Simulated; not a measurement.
## 1T-CaBr2 under Bi2Te2S quintuple layer, AB: dipole of the cell against applied field, fitted and tested on a withheld row

System: 1T-CaBr2 under Bi2Te2S quintuple layer, AB, 2 Br, 1 Ca, 2 Te, 2 Bi and 1 S in the cell. Cell as run: a = 4.226, b = 4.226, c = 31.352 Å, angles 90.0, 90.0, 120.0°, 8 atoms. From the study “Stack of 1T-CaBr2 under Bi2Te2S quintuple layer, shifted by a third of the diagonal in a perpendicular field”.

Method: plane-wave DFT, PBE-D3(BJ), built-in PAW; response to a field along the normal, atoms held. The program's warnings: xc potential rough in thin density. Semilocal functionals give gaps that are too small, and excitons are not included. The field series itself is without spin-orbit coupling.

The table, with one value held back:

```csv
applied field (V/Å),dipole of the cell (e·Å)
-0.25,-0.2997
-0.03,-0.0439
0,-0.0091
0.03,0.0258
0.15,?
0.25,0.2813
```

Choose a law, fit it, and give the withheld dipole of the cell (applied field = 0.15 V/Å).

**Law.** In a weak field the induced dipole is proportional to the field, so the points should lie on a straight line whose intercept is the permanent dipole. In symbols, p = c0 + c1 F, with dipole of the cell in e·Å.

**Fit.** Least squares on 5 rows: the means are 0 for F and -0.00912 for the value; the sums about the means are Sxx = 0.1268 and Sxy = 0.147341. So c1 = Sxy/Sxx = 1.162 and c0 = -0.00912 − c1 × 0 = -0.00912.

```csv
applied field (V/Å),computed,fit,computed − fit
-0.25,-0.2997,-0.29962,-0.00008
-0.03,-0.0439,-0.04398,0.00008
0,-0.0091,-0.00912,0.00002
0.03,0.0258,0.02574,0.00006
0.25,0.2813,0.28138,-0.00008
```

The slope, 1.16 e Å²/V, is the response of the cell; times 14.40 eV Å it is a polarisability volume α of 16.7 Å³. Over the cell's area of 15.47 Å², 4πα/A = 13.6 Å, which in a slab model is d (1 − 1/ε).

**Prediction.** At applied field = 0.15 V/Å the law predicts 0.16518 e·Å. The computed value is 0.1651 e·Å, 0.00008 below the prediction (under 0.1 % of it). The row lies between fitted rows, so this is an interpolation. The miss is about equal to the rms residual of the fit, 0.00007.

Wall times in the study that this comes from, which may hold more runs than are used here (PBE-D3(BJ), CaBi2Te2SBr2, 8 atoms, k-mesh 12×12×1, cutoff 420 eV), all on 4 threads of Arm Neoverse V1, shared host:

| run | runs | wall time |
| --- | --- | --- |
| SCF, bands and DOS | 2 | 53 to 57 s each |
| SCF and bands | 4 | 44 to 47 s each |

[Logs are printed without paths, hosts, clocks, repeated set-up lines and the standing remarks that a program may print on its own settings, such as how far it seeks lower states.]

[Hosts, paths, dates, database ids (printed as entryN), source tags and the programs' standing remarks are cut or masked in the printed files.]

[Maps of the electrostatic potential energy from the program leave out the sawtooth potential of an applied field or a dipole correction, so their vacuum need not be flat; planar profiles and work functions include it.]
